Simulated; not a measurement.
# Random alloy of the zinc-blende GaAs-InAs line, x = 0.5 (64 atoms): relaxation and levels of theory

Which bonds does the relaxation leave, and how do the Kohn-Sham gap, forces and pressure change with k-mesh and functional?

Calculated with an electronic-structure code: Kohn-Sham DFT, PBE, PAW (set soft_2), plane waves; cutoff 420 eV, Γ point, fermi-dirac smearing of 0.025 eV.

**The cell**

The cell holds 64 atoms: 16 Ga, 32 As and 16 In. Its edges and angles: a = 11.940 Å, b = 11.940 Å, c = 11.940 Å, α = 90.0°, β = 90.0°, γ = 90.0°. It derives from GaAs (zinc-blende GaAs-InAs) and InAs, repeated 2×2×2. Zinc-blende GaAs-InAs: 64 atoms, 16 of 32 Ga sites given to In at random, cell and internal coordinates interpolated linearly between the end members (Vegard's rule); not relaxed, displaced by a Gaussian of 0.02 Å. Lattice constants are starting values near those of PBE.

Cell and atoms were relaxed with PBE. The walk converged after 5 steps by the program's count, with a largest force component of 0.0172 eV/Å; it began at an r.m.s. force component of 0.51 eV/Å. The edges went from 11.940, 11.940, 11.940 to 12.010, 11.999, 12.004 Å, and the volume from 26.597 to 27.028 Å³ an atom (+1.6 %).

The input of the reference single point:

```yaml
crystal:
  lattice:
    - [12.00957, -0.02834, 0.01219]
    - [-0.02834, 11.99879, 0.00305]
    - [0.01219, 0.00305, 12.00412]
  atoms:
    - { symbol: Ga, position: [0.00012, 0.00304, 0.99758] }
    - { symbol: As, position: [0.11296, 0.12643, 0.12666] }
    - { symbol: Ga, position: [0.99768, 0.25202, 0.24941] }
    - { symbol: As, position: [0.11322, 0.37299, 0.37634] }
    [... 58 atom lines left out ...]
    - { symbol: Ga, position: [0.7475, 0.75051, 0.50261] }
    - { symbol: As, position: [0.8606, 0.87376, 0.628] }
kpoints:
  mp_grid: { grid: [1, 1, 1] }
hamiltonian:
  xc: pbe
scf:
  occupations: { method: fermi_dirac, width: 0.025 }
output:
  forces: true
  stress: true
  populations: true
  dos:
    method: { smearing: { sigma: 0.08 } }
    de: 0.05
    projected: { site_lists: { As: [As], Ga: [Ga], In: [In] } }
  eigenvalues: true
  write_density: true
  write_potential: true
  volumetric_format: npy
```

**Bonds after relaxation**

Bonds by pair of elements; cutoffs follow the first minimum of g(r), held within bounds set by covalent radii, and pairs that aren't listed don't count as bonded:

```
pair A-B  cutoff (Å)  bonds  mean length (Å)  spread (Å)  shortest (Å)  B about A  A about B
   As-Ga        2.98     64             2.53       0.016          2.49          2          4
   As-In        3.08     64             2.68       0.011          2.65          2          4
```

How many atoms have how many bonded neighbours:

```
element  mean   4
     As     4  32
     Ga     4  16
     In     4  16
```

**Levels of theory**

Single points at the relaxed geometry:

| functional | k-mesh | Kohn-Sham gap (eV) | pressure (GPa) | r.m.s. force component (eV/Å) | SCF cycles | time |
| --- | --- | --- | --- | --- | --- | --- |
| PBE | 1×1×1 | 0.029 † | 0.01 | 0.007 | 11 | 52 s |
| PBE | 2×2×2 | 0.037 † | -0.90 | 0.032 | 8 | 7.1 min |
| HSE06 | 1×1×1 | 0.340 | -3.12 | 0.051 | 55 | 25 min |
| r2SCAN | 1×1×1 | - | -2.47 | 0.015 | 12 | 1.8 min |
| PBEsol | 1×1×1 | 0.029 † | -2.53 | 0.009 | 12 | 42 s |

The gap is that between the highest filled and lowest empty Kohn-Sham level on the run's k-points; † or a dash marks runs with no clear gap, where levels at the Fermi energy are far from full or empty or nearly touch. Cutoffs: 420 eV for PBE, HSE06 and PBEsol; 500 eV for r2SCAN. Times come from shared hosts and are rough.

**Findings**

HSE06 gives a gap of 0.34 eV where PBE on the same mesh shows no clear gap. Against the reference the pressure changes with HSE06 by -3.1 GPa, r2SCAN by -2.5 GPa and PBEsol by -2.5 GPa; a negative change means a smaller volume than PBE would take. The denser mesh moves the energy by -72.6 meV/atom and the pressure by -0.92 GPa, so the reference mesh, on which the relaxation ran, isn't converged.

Limits: All single points share the geometry relaxed with PBE. One random arrangement of the atoms on their sites. In some runs the program notes that it cut back its work space to fit the memory limit, the band table was not solved further than the SCF left it, the gap was narrow in the semilocal warm-up, the exchange threshold is loose for the stress and the SCF threshold is loose for the stress. Further notices: product built on unsolved table.

Wall times in the study that this comes from, which may hold more runs than are used here (InGaAs2, 64 atoms), all on 4 threads of Intel Xeon Platinum 8259CL at 2.50GHz (Skylake/Cascade Lake), shared host:

| run | level | k-mesh | cutoff | wall time |
| --- | --- | --- | --- | --- |
| SCF | PBE | 1×1×1 | 420 eV | 33 s |
| cell relaxation | PBE | 1×1×1 | 420 eV | 3.2 min |
| SCF and DOS | PBE | 1×1×1 | 420 eV | 52 s |
| SCF and DOS | PBE | 2×2×2 | 420 eV | 7.1 min |
| SCF and DOS | HSE06 | 1×1×1 | 420 eV | 25 min |
| SCF and DOS | r2SCAN | 1×1×1 | 500 eV | 1.8 min |
| SCF and DOS | PBEsol | 1×1×1 | 420 eV | 42 s |

[Logs are printed without paths, hosts, clocks, repeated set-up lines and the standing remarks that a program may print on its own settings, such as how far it seeks lower states.]

[Hosts, paths, dates, database ids (printed as entryN), source tags and the programs' standing remarks are cut or masked in the printed files.]
